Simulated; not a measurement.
# Se on Al(110), longbridge start, 2x2 cell: photoemission fingerprints, part 2 of 3

What would XPS and UPS show for Se on Al(110), longbridge start, 2x2 cell?

DFT, PBE, plane-wave PAW, default files, scalar-relativistic.

So far, work function, lower face (eV): step 2 (the clean face) 3.94; step 3 (relaxation) 4.04.

**4. Bands by layer (continued)**

A(k,E), bottom over k along the path and E. Zero: Fermi level.

Ten even steps from '_' (0.01 eV⁻¹) to '@' (1.87 eV⁻¹), each cell a mean:
```
..::::::----::..::..--..--++--::++..@@++::==..____....--::--__--..::......
....__..----::______....::--..--==**--++::::--..__....::==------++__......
________..::--------==++==..++..==**....==::==++==++==..--------::________
______..::--::::----::--::==::--++--**::======**==....==::..++--::..__..__
::::..::......++......::==::::##....++%%==**::..====::--::::--++::......::
..::==::....==..::----::--****::..--..::--====....==++==--++..::::::::::..
::::....::::..__........==**::..==::....==..==::..----::--::==__........::
__________....--::::==++==..--==--..______==::++==....::------..........__
________..::..--++++==--..::----..::......--==========++++==......________
::..____..__..--::::......==........----::::++::==----==::==....::::::..::
__..::--....::..__....::::..--......______..::==..--::--++....______....__
..__..::....::..::::::..__..::::::__::::::::..--::--##..::::::::....____..
__..::....::..::__..............::::....______..##++--%%..__......::....__
::::....::::::::::::::....____....--______..::==--**--==--........::::::::
....____::..--......__________..::....::::----::....##..--::__....__......
______......________________......__--------::....==::::..--::__..::..____
::::::::__..______________....____::::::....__::==____--..::::::____....::
__..==::::______________::..______--____..::--::________==__----::..______
..--__..::::::......::::________--__======--..____________==__::----::::..
--____::______......__________::____....__________________..--__..--------
::--::______________________::____::________________________::--..__..::::
__----..__________________::..__::____________________________..==::______
```
Columns: k along the path (Å⁻¹) from 0 to 3.75 (not evenly spaced); rows upwards: E (eV) from -7.7 to 3.7.

Peaks of A(k,E) at the labelled points: for each region the eleven nearest the zero at most, each over 6 % of that point's highest, less those above the energy where the solved bands run out; weight and spread sum the levels within three half widths or 0.3 eV, so near peaks share levels. Peaks of the spectral function, the first 40 of 165 rows:

```
point  weight on  E (eV)  A (1/eV)  weight near the peak  rms spread of levels (eV)
    X      total   -6.32     1.793                 1.002                      0.116
    X      total   -4.78     2.019                 0.931                      0.029
    X      total   -3.68     1.324                 1.001                      0.221
    X      total   -3.24     1.942                 0.916                      0.048
    X      total   -2.22     0.695                 0.463                      0.171
    X      total   -1.32     1.674                 0.868                      0.123
    X      total   -0.44     0.473                 0.168                      0.077
    X      total    0.26     1.551                 0.823                      0.132
    X      total    1.28     1.917                 0.887                      0.055
    X      total    2.46     0.539                 0.226                      0.072
    X      total    3.26     1.205                  0.76                      0.118
    X        top    -6.8     0.585                 0.255                          0
    X        top   -6.32     0.443                  0.22                      0.104
    X        top   -4.78     0.804                 0.375                      0.029
    X        top   -3.68     0.478                 0.313                      0.209
    X        top   -3.24     0.616                 0.284                      0.047
    X        top    -2.2     0.284                 0.209                       0.18
    X        top   -1.32     0.572                 0.349                      0.165
    X        top    0.28     0.427                 0.244                      0.147
    X        top    1.28     0.542                  0.26                      0.096
    X        top    2.46     0.185                 0.084                      0.082
    X        top    3.26     0.386                 0.238                      0.118
    X     middle   -4.78     0.538                 0.247                       0.03
    X     middle   -3.68     0.385                 0.318                      0.223
    X     middle   -3.26     0.586                 0.408                      0.209
    X     middle    -2.2     0.171                 0.114                      0.175
    X     middle    -2.1     0.171                 0.114                      0.175
    X     middle   -1.32     0.365                 0.176                      0.083
    X     middle   -0.44     0.113                 0.041                      0.073
    X     middle    0.26     0.399                 0.208                      0.129
    X     middle    1.28     0.516                 0.237                       0.03
    X     middle    2.46     0.123                 0.052                      0.071
    X     middle    3.26     0.241                 0.154                      0.123
    X     bottom   -6.32     0.762                 0.454                      0.119
    X     bottom   -4.78     0.677                 0.308                      0.028
    X     bottom   -3.68      0.46                  0.37                      0.226
    X     bottom   -3.24     0.745                 0.355                      0.048
    X     bottom   -2.26     0.243                 0.139                      0.151
    X     bottom   -1.32     0.736                 0.342                      0.044
    X     bottom   -0.44     0.215                 0.079                      0.066
```

The DOS has structure finer than the step of the table below, so its rows give means over 0.5 eV, whole bins alone (the curve runs from -14.3 to 3.98 eV). Peaks (eV: height): total 1.07: 12.4, 1.68: 12.2, 2.38: 12.2, 3.27: 14.1; Al 3p -2.23: 7.41, 0.97: 8.37, 2.48: 8.17, 3.27: 8.94; Al 3s -4.83: 3.09, 0.17: 2.95, 1.07: 3.04, 1.57: 3.03; Se 4p -3.12: 1.27, -1.23: 2.13; Se 4s -12.32: 5.42.

The DOS by E, zero at the Fermi level; means over each step; values in states/eV/cell:

```csv
E (eV),total,Al 3p,Al 3s,Se 4p,Se 4s
-13.5,0,0,0,0,0
-13.0,0.00189,2.9e-4,1.3e-4,1.1e-5,0.00146
-12.5,3.17,0.483,0.214,0.0181,2.45
-12.0,0.825,0.126,0.0553,0.00469,0.638
-11.5,0,0,0,0,0
-11.0,0.00138,2.8e-4,0.00108,0,9.6e-6
-10.5,0.872,0.245,0.620,5.5e-4,0.00582
-10.0,1.98,0.835,1.13,0.00129,0.0114
-9.5,1.97,1.06,0.907,0.00134,0.00568
-9.0,2.08,1.21,0.849,0.00213,0.00714
-8.5,3.72,2.13,1.55,0.00882,0.0258
-8.0,4.10,2.46,1.59,0.0123,0.0234
-7.5,3.87,2.38,1.44,0.0153,0.0181
-7.0,4.45,2.82,1.57,0.0232,0.0168
-6.5,3.98,2.53,1.38,0.0316,0.0174
-6.0,6.12,3.64,2.27,0.100,0.0606
-5.5,6.18,3.58,2.37,0.139,0.0426
-5.0,6.89,3.81,2.76,0.237,0.0294
-4.5,6.24,3.48,2.40,0.278,0.0208
-4.0,6.54,3.88,2.18,0.388,0.0257
-3.5,7.63,4.38,2.31,0.785,0.0480
-3.0,9.76,6.01,2.48,1.07,0.0515
-2.5,8.95,6.09,1.79,0.914,0.0187
-2.0,9.39,6.28,1.95,0.985,0.0100
-1.5,9.29,5.78,1.94,1.37,0.00331
-1.0,10.1,5.74,2.46,1.65,0.00256
-0.5,9.35,5.98,2.33,0.711,0.00779
0.0,9.28,5.74,2.68,0.424,0.00572
0.5,8.46,5.32,2.51,0.180,0.00607
1.0,11.5,7.64,2.92,0.260,0.0110
1.5,10.9,7.10,2.72,0.261,0.0150
2.0,11.0,7.54,2.30,0.248,0.0185
2.5,11.2,7.48,2.38,0.197,0.0283
3.0,10.7,7.04,2.11,0.135,0.0165
3.5,13.1,8.06,2.74,0.123,0.0246
```

This run's widths, added to any smearing of the DOS itself: Gaussian 0.6 eV, Lorentzian 0.05 eV plus 0.08 an eV of depth. Intensity against binding energy, zero at the Fermi level; values in % of the maximum within 13 eV:

```csv
binding energy (eV),21.2 eV,150 eV,1486.7 eV,5950 eV
-1,1.34,2.19,1.92,1.73
0,25.3,47.3,38.2,32.5
1,94.1,98.8,97.0,77.7
2,66.6,88.3,75.0,60.4
3,62.7,88.5,78.7,67.5
4,33.9,68.5,58.7,53.0
5,22.0,67.0,54.9,51.8
6,13.0,55.5,42.8,42.0
7,7.43,41.6,30.4,29.7
8,6.01,37.2,28.3,28.5
9,3.97,25.5,20.6,21.6
10,2.86,18.6,17.4,20.1
11,1.05,11.5,13.9,21.8
12,-,30.2,44.2,81.6
13,-,19.6,28.8,53.4
14,-,4.86,6.80,12.2
```

Maxima picked by a test of local sharpness, so broad peaks and shoulders can be missing; peaks within 0.45 eV of a curve's cut are left out. Valence peaks, by row:

```
photon energy (eV)  binding energy (eV)  height (% of the maximum within 13 eV)  main shell  its share (%)
              21.2                 2.95                                   62.82       Se 4p          86.58
              21.2                  1.2                                     100       Se 4p          91.17
               150                12.35                                   36.39       Se 4s          86.81
               150                  4.8                                   67.84       Al 3s          51.53
               150                    3                                   88.63       Al 3p          48.98
               150                 1.15                                     100       Al 3p          45.95
              1487                12.35                                   53.84       Se 4s          94.47
              1487                 4.75                                   56.07       Al 3s          72.02
              1487                  3.1                                    79.1       Al 3s          47.52
              1487                 1.15                                     100       Se 4p          54.54
              5950                12.35                                     100       Se 4s          97.39
              5950                  4.8                                   52.37       Al 3s          78.51
              5950                 3.15                                   68.24       Al 3s          56.65
              5950                 1.15                                   79.58       Se 4p          48.68
```

The planar mean, electrostatic potential oscillates, so the rows of the table below give means over windows of 1 Å about each position, cut where the curve ends. Its maxima inside the range that stand out by 2 % of the span (Å: eV): 8.8: -4.18, 10.3: -4.20, 11.8: -4.08, 21.2: 4.94. Its minima: 8.3: -5.15, 9.6: -5.21, 11.1: -4.89, 12.5: -4.87.

From the Fermi level. The planar mean, electrostatic potential by z; means over each step:

z (Å), planar mean, electrostatic potential (eV) and a bar from the least value:
```
        0       4.52 #############################
        1       4.22 ############################
        2       4.06 ###########################
        3       4.06 ###########################
        4       4.05 ###########################
        5       3.96 ###########################
        6       3.00 ########################
        7      -1.88 #########
        8      -4.61 
        9      -4.47 #
       10      -4.69 
       11      -4.62 
       12      -4.38 #
       13      -4.12 ##
       14      -0.74 ############
       15       2.28 ######################
       16       3.73 ##########################
       17       4.85 ##############################
       18       4.93 ##############################
       19       4.94 ##############################
       20       4.94 ##############################
       21       4.93 ##############################
```

Shapes are the site's partial DOS without matrix elements, which overweights lines from ligand s bands. Intensity against emission energy less the core level's binding energy, zero at the Fermi level; read off at these points; 7 of 10 lines; values in % of the unpolarised maximum:

```csv
emission energy less the core level's binding energy (eV),Se K-beta valence,"Se K-beta valence, E along x","Se K-beta valence, E along y","Se K-beta valence, E along z",Se L3-N1,Al K-beta,"Al K-beta, E along x"
-14.00,2.08,1.99,1.71,2.52,29.1,1.62,1.75
-13.50,2.32,2.20,1.86,2.89,46.6,2.14,2.39
-13.00,2.59,2.44,2.03,3.30,74.1,3.08,3.56
-12.50,2.88,2.72,2.22,3.69,98.1,4.25,5.01
-12.00,3.17,3.05,2.43,4.01,90.9,4.58,5.24
-11.50,3.48,3.45,2.69,4.30,62.2,4.72,5.04
-11.00,3.86,3.94,2.98,4.65,38.9,6.07,6.13
-10.50,4.35,4.55,3.33,5.16,25.4,9.30,9.23
-10.00,4.98,5.31,3.74,5.87,17.9,13.9,14.2
-9.50,5.78,6.27,4.24,6.82,13.6,18.7,19.6
-9.00,6.82,7.52,4.84,8.08,11.2,24.2,25.0
-8.50,8.15,9.16,5.57,9.71,9.87,30.9,30.5
-8.00,9.88,11.3,6.49,11.8,8.96,36.5,36.2
-7.50,12.1,14.2,7.65,14.5,8.23,40.3,41.7
-7.00,15.1,18.2,9.14,18.0,7.92,43.8,45.8
-6.50,19.1,23.6,11.1,22.6,8.28,47.9,49.1
-6.00,24.3,31.0,13.7,28.2,8.90,54.2,52.0
-5.50,30.9,40.6,17.3,34.7,8.73,58.4,56.2
-5.00,39.0,51.9,22.3,42.6,7.94,61.3,59.4
-4.50,48.8,64.0,29.4,52.9,7.34,63.2,62.5
-4.00,60.3,75.6,39.4,65.9,7.52,67.7,67.6
-3.50,72.7,84.5,53.4,80.0,8.00,77.9,73.4
-3.00,83.7,87.5,71.8,91.6,7.42,90.3,86.1
-2.50,92.1,83.9,93.9,98.4,5.70,97.4,93.2
-2.12,96.9,78.6,112,99.8,4.42,99.9,94.5
-2.00,98.0,76.7,118,99.4,4.08,99.2,93.7
-1.62,100.0,70.5,134,95.1,3.20,96.7,91.3
-1.50,99.8,68.4,138,92.7,2.99,96.7,91.4
-1.12,95.8,61.1,143,82.6,2.51,95.9,90.9
-1.00,93.3,58.6,142,78.7,2.42,95.1,90.1
-0.50,77.9,47.2,124,61.4,2.15,87.7,82.2
0.00,58.7,35.7,94.2,45.2,1.72,52.1,45.8
0.50,41.7,26.0,65.7,32.4,1.28,16.5,14.6
1.00,29.4,18.9,45.2,23.4,1.02,7.56,6.96
```

Sums over each group's atoms; left-over states aren't shared out by site. Site centres, by row:

```
       group  element  shell  occupied states  centre of occupied part (eV)  centre up to the window's top (eV)
   adsorbate       Se     4s            1.774                        -11.45                               -10.9
   adsorbate       Se     4p             4.51                        -2.286                              -1.663
     layer 1       Al     3s            4.186                        -4.526                              -2.491
     layer 1       Al     3p            7.208                        -3.609                             -0.8432
     layer 2       Al     3s            3.792                        -4.801                              -2.373
     layer 2       Al     3p            8.138                        -4.098                              -1.693
     layer 3       Al     3s            3.678                        -4.886                              -2.228
     layer 3       Al     3p            8.148                        -4.289                              -1.923
other layers       Al     3s            8.249                        -4.502                               -2.41
other layers       Al     3p            15.35                        -3.679                              -1.056
```

Shapes are the site's partial DOS without matrix elements, which overweights lines from ligand s bands. Emission peaks, by row:

```csv
line,energy (eV),height (%)
Se K-beta valence,-1.6,100
"Se K-beta valence, E along x",-3.05,87.53
"Se K-beta valence, E along y",-1.15,143.3
"Se K-beta valence, E along z",-2.15,99.82
Se L3-N1,-12.35,100
Al K-beta,-2.2,100
"Al K-beta, E along x",-2.2,94.77
"Al K-beta, E along y",-2.25,107.1
"Al K-beta, E along z",-5.55,53.26
"Al K-beta, E along z",-1.25,110.7
"Al L2,3",-4.85,100
"Al L2,3",-3.2,94.97
"Al L2,3",-2.05,77.17
"Al L2,3",-1.05,96.3
"Al L2,3",-0.45,95.79
```

Broadened DOS, unweighted empty DOS against E, zero at the Fermi level; read off at these points:

```csv
E (eV),"broadened DOS, unweighted empty DOS (states/eV/cell)"
-0.93,0.00178
-0.82,0.00714
-0.62,0.0766
-0.53,0.205
-0.33,0.993
-0.23,1.81
-0.03,4.25
0.07,5.57
0.28,7.55
0.38,8.15
0.57,9.09
0.68,9.62
0.88,10.6
0.97,10.9
1.18,11.0
1.27,11.0
1.48,11.0
1.57,11.1
1.77,11.2
1.88,11.2
2.08,11.2
2.17,11.3
2.38,11.2
2.48,11.0
2.67,10.5
2.77,10.4
2.98,10.9
3.08,11.5
3.27,12.5
3.38,12.8
```

Recipe: projected DOS times atomic cross section and asymmetry factor (linear light, 0° from the polarisation), occupied states only, Fermi edge at 300 K, a Lorentzian width of 0.05 eV growing by 0.08 eV per eV of binding energy, and a resolution of 0.6 eV. Each atom is damped by exp[−depth/(λ cos θ)], θ = 0° from the normal, λ from the universal curve. Curves are cut 10 eV under the photon energy, above any shell that the free atom's threshold puts out of reach, or at the lower edge of the window: 11.2 eV at 21.2 eV, 14.3 eV at 150 eV, 14.3 eV at 1486.7 eV and 14.3 eV at 5950 eV. Matrix elements of the solid and inelastic losses aren't modelled, nor non-dipole terms, which matter above 3 keV.

How the area divides among the shells (%):

```csv
shell,21.2 eV,150 eV,1486.7 eV,5950 eV
Se 4s,0.0,9.8,17.5,32.2
Se 4p,78.8,8.9,24.9,17.0
Al 3s,17.3,38.7,50.4,49.4
Al 3p,3.8,42.6,7.2,1.4
```

Regions along c: top from 12.5 to 19.2 Å, middle from 9.6 to 12.5 Å, bottom from 3.5 to 9.6 Å.

States with weight above 0.08 nearest the zero at X of the zone, within the window kept, -7.9 to 3.9 eV (levels that the program groups as degenerate share a row):

```csv
E (eV),"weight, total","weight, top","weight, middle","weight, bottom"
-2.30,0.09,0.03,0.02,0.04
-2.22,0.11,0.05,0.03,0.04
-2.05,0.15,0.07,0.04,0.04
-1.32,0.68,0.21,0.15,0.32
-1.15,0.09,0.06,0.02,0.02
-0.43,0.12,0.03,0.03,0.06
0.27,0.66,0.17,0.17,0.31
0.56,0.12,0.06,0.03,0.04
1.25,0.17,0.06,0.04,0.07
1.28,0.69,0.18,0.20,0.32
```

States with weight above 0.08 nearest the zero at Γ of the zone, within the window kept, -7.9 to 3.9 eV (levels that the program groups as degenerate share a row):

```
E (eV)  weight, total  weight, top  weight, middle  weight, bottom
 -1.32           0.12         0.07            0.01            0.04
 -1.15           0.17         0.07            0.04            0.07
 -0.97           0.97         0.12            0.53            0.31
 -0.59           0.93         0.18            0.32            0.43
 -0.43           0.79         0.22            0.25            0.33
  0.69           0.64         0.15            0.18            0.31
  1.08           0.32         0.06            0.12            0.14
  1.25           0.16         0.06            0.04            0.07
  1.78           0.24         0.05            0.09            0.10
  1.92           0.64         0.19            0.20            0.24
```

The largest force component on a free atom is 0.062 eV/Å, so the geometry isn't quite at rest for these settings. The work function differs by 0.04 eV from that of the relaxation's coarser mesh, a measure of the mesh error. At the Fermi level the DOS is 9.18 states/eV a cell, and on the broadened curves Al 3p holds 63 % of the total there.

**5. Core holes**

XPS shifts tell sites apart. Each chosen atom gets a core hole in a self-consistent pass of its own.

The input, input.yaml:

```yaml
crystal:
  lattice:
    - [8.08, 0.0, 0.0]
    - [0.0, 5.713422792, 0.0]
    - [0.0, 0.0, 22.113422792]
  atoms:
    - { symbol: Se_h, position: [0.2506228288, 0.0, 0.6886222012] }
    - { symbol: Al, position: [0.0474822944, 0.0, 0.6070809885] }
    - { symbol: Al_h, position: [0.4531790909, 0.0, 0.6069191201] }
    - { symbol: Al_h, position: [0.0066056002, 0.5, 0.5923534923] }
    - { symbol: Al, position: [0.4934821021, 0.5, 0.5923220546] }
    - { symbol: Al, position: [0.2500052392, 0.2509431971, 0.5289164651] }
    - { symbol: Al, position: [0.7500297683, 0.2401929086, 0.5403794223] }
    - { symbol: Al, position: [0.2500052392, 0.7490568029, 0.5289164651] }
    - { symbol: Al, position: [0.7500297683, 0.7598070914, 0.5403794223] }
    - { symbol: Al_h, position: [0.0, 0.0, 0.468345018] }
    - { symbol: Al, position: [0.5, 0.0, 0.468345018] }
    - { symbol: Al, position: [0.0, 0.5, 0.468345018] }
    - { symbol: Al, position: [0.5, 0.5, 0.468345018] }
    - { symbol: Al, position: [0.25, 0.25, 0.40375277] }
    - { symbol: Al, position: [0.75, 0.25, 0.40375277] }
    - { symbol: Al, position: [0.25, 0.75, 0.40375277] }
    - { symbol: Al, position: [0.75, 0.75, 0.40375277] }
    - { symbol: Al, position: [0.0, 0.0, 0.339160521] }
    - { symbol: Al, position: [0.5, 0.0, 0.339160521] }
    - { symbol: Al, position: [0.0, 0.5, 0.339160521] }
    - { symbol: Al, position: [0.5, 0.5, 0.339160521] }
kpoints:
  mp_grid: { grid: [6, 8, 1] }
scf:
  occupations: { method: fermi_dirac, width: 0.05 }
  n_extra_bands: 16
hamiltonian:
  xc: pbe
  pseudopotentials: { kind: paw }
output:
  forces: true
  write_potential: true
  volumetric_format: []
  core_levels:
    shells: { Se_h: "3d", Al_h: "2p" }
    counted_from: fermi_level
    add_spin: false
efield:
  axis: 3
  dipole_correction: true
```

Started as:

```bash
> dft run input.yaml --threads 4 --pin off --max-ram 12288MiB --backend cpu --events-out ev --progress --plain --runs-dir out
```

Run time: 6.5 min. Hardware: 4 threads of Arm Neoverse N1, shared host; peak memory 2.2 GiB.

Each level is the free energy with the hole less that without it. The electron goes to the Fermi level, so the difference is a binding energy from E_F. The hole's nearest image is 5.7 Å away, and the holes carry no spin, so absolute levels are rough.

```csv
atom,region,shell,level (eV),shift (eV),"potential at nucleus, shift (V)",j lines (eV),doubts
Se1,adsorbate,3d,52.93,-,+0.00,53.44 / 52.59,-
Al3,layer 1,2p,73.04,+0.15,+0.33,73.32 / 72.90,-
Al4,layer 1,2p,72.83,-0.06,-0.06,73.11 / 72.69,-
Al10,layer 3,2p,72.89,+0.00,+0.00,73.16 / 72.75,-
```

Levels of p, d and f shells are means over their two j lines, weighted by degeneracy; the splitting comes from the atom's own solve. Shifts count from the last listed atom of each element. A higher potential at the nucleus binds core electrons more tightly, so that column is a rough initial-state shift.

The Al 2p lines of the listed atoms alone (other atoms of the cell aren't counted), as Gaussians 0.3 eV wide, no depth weighting. The intensity by Al 2p level; read off at these points:

```
Al 2p level (eV)  intensity (%)
           72.10         9.9e-4
           72.20         0.0292
           72.30          0.457
           72.40           4.06
           72.50           19.9
           72.60           55.3
           72.70           91.5
           72.77          100.0
           72.80           98.5
           72.90           81.2
           73.00           64.1
           73.10           57.6
           73.20           52.1
           73.30           39.2
           73.40           22.1
           73.50           8.35
           73.60           1.89
           73.70          0.240
           73.80         0.0166
           73.90         6.4e-4
```

(Part 2 of 3 ends here.)

[Logs are printed without paths, hosts, clocks, repeated set-up lines and the standing remarks that a program may print on its own settings, such as how far it seeks lower states.]

[Hosts, paths, dates, database ids (printed as entryN), source tags and the programs' standing remarks are cut or masked in the printed files.]

[Maps of the electrostatic potential energy from the program leave out the sawtooth potential of an applied field or a dipole correction, so their vacuum need not be flat; work functions include it.]
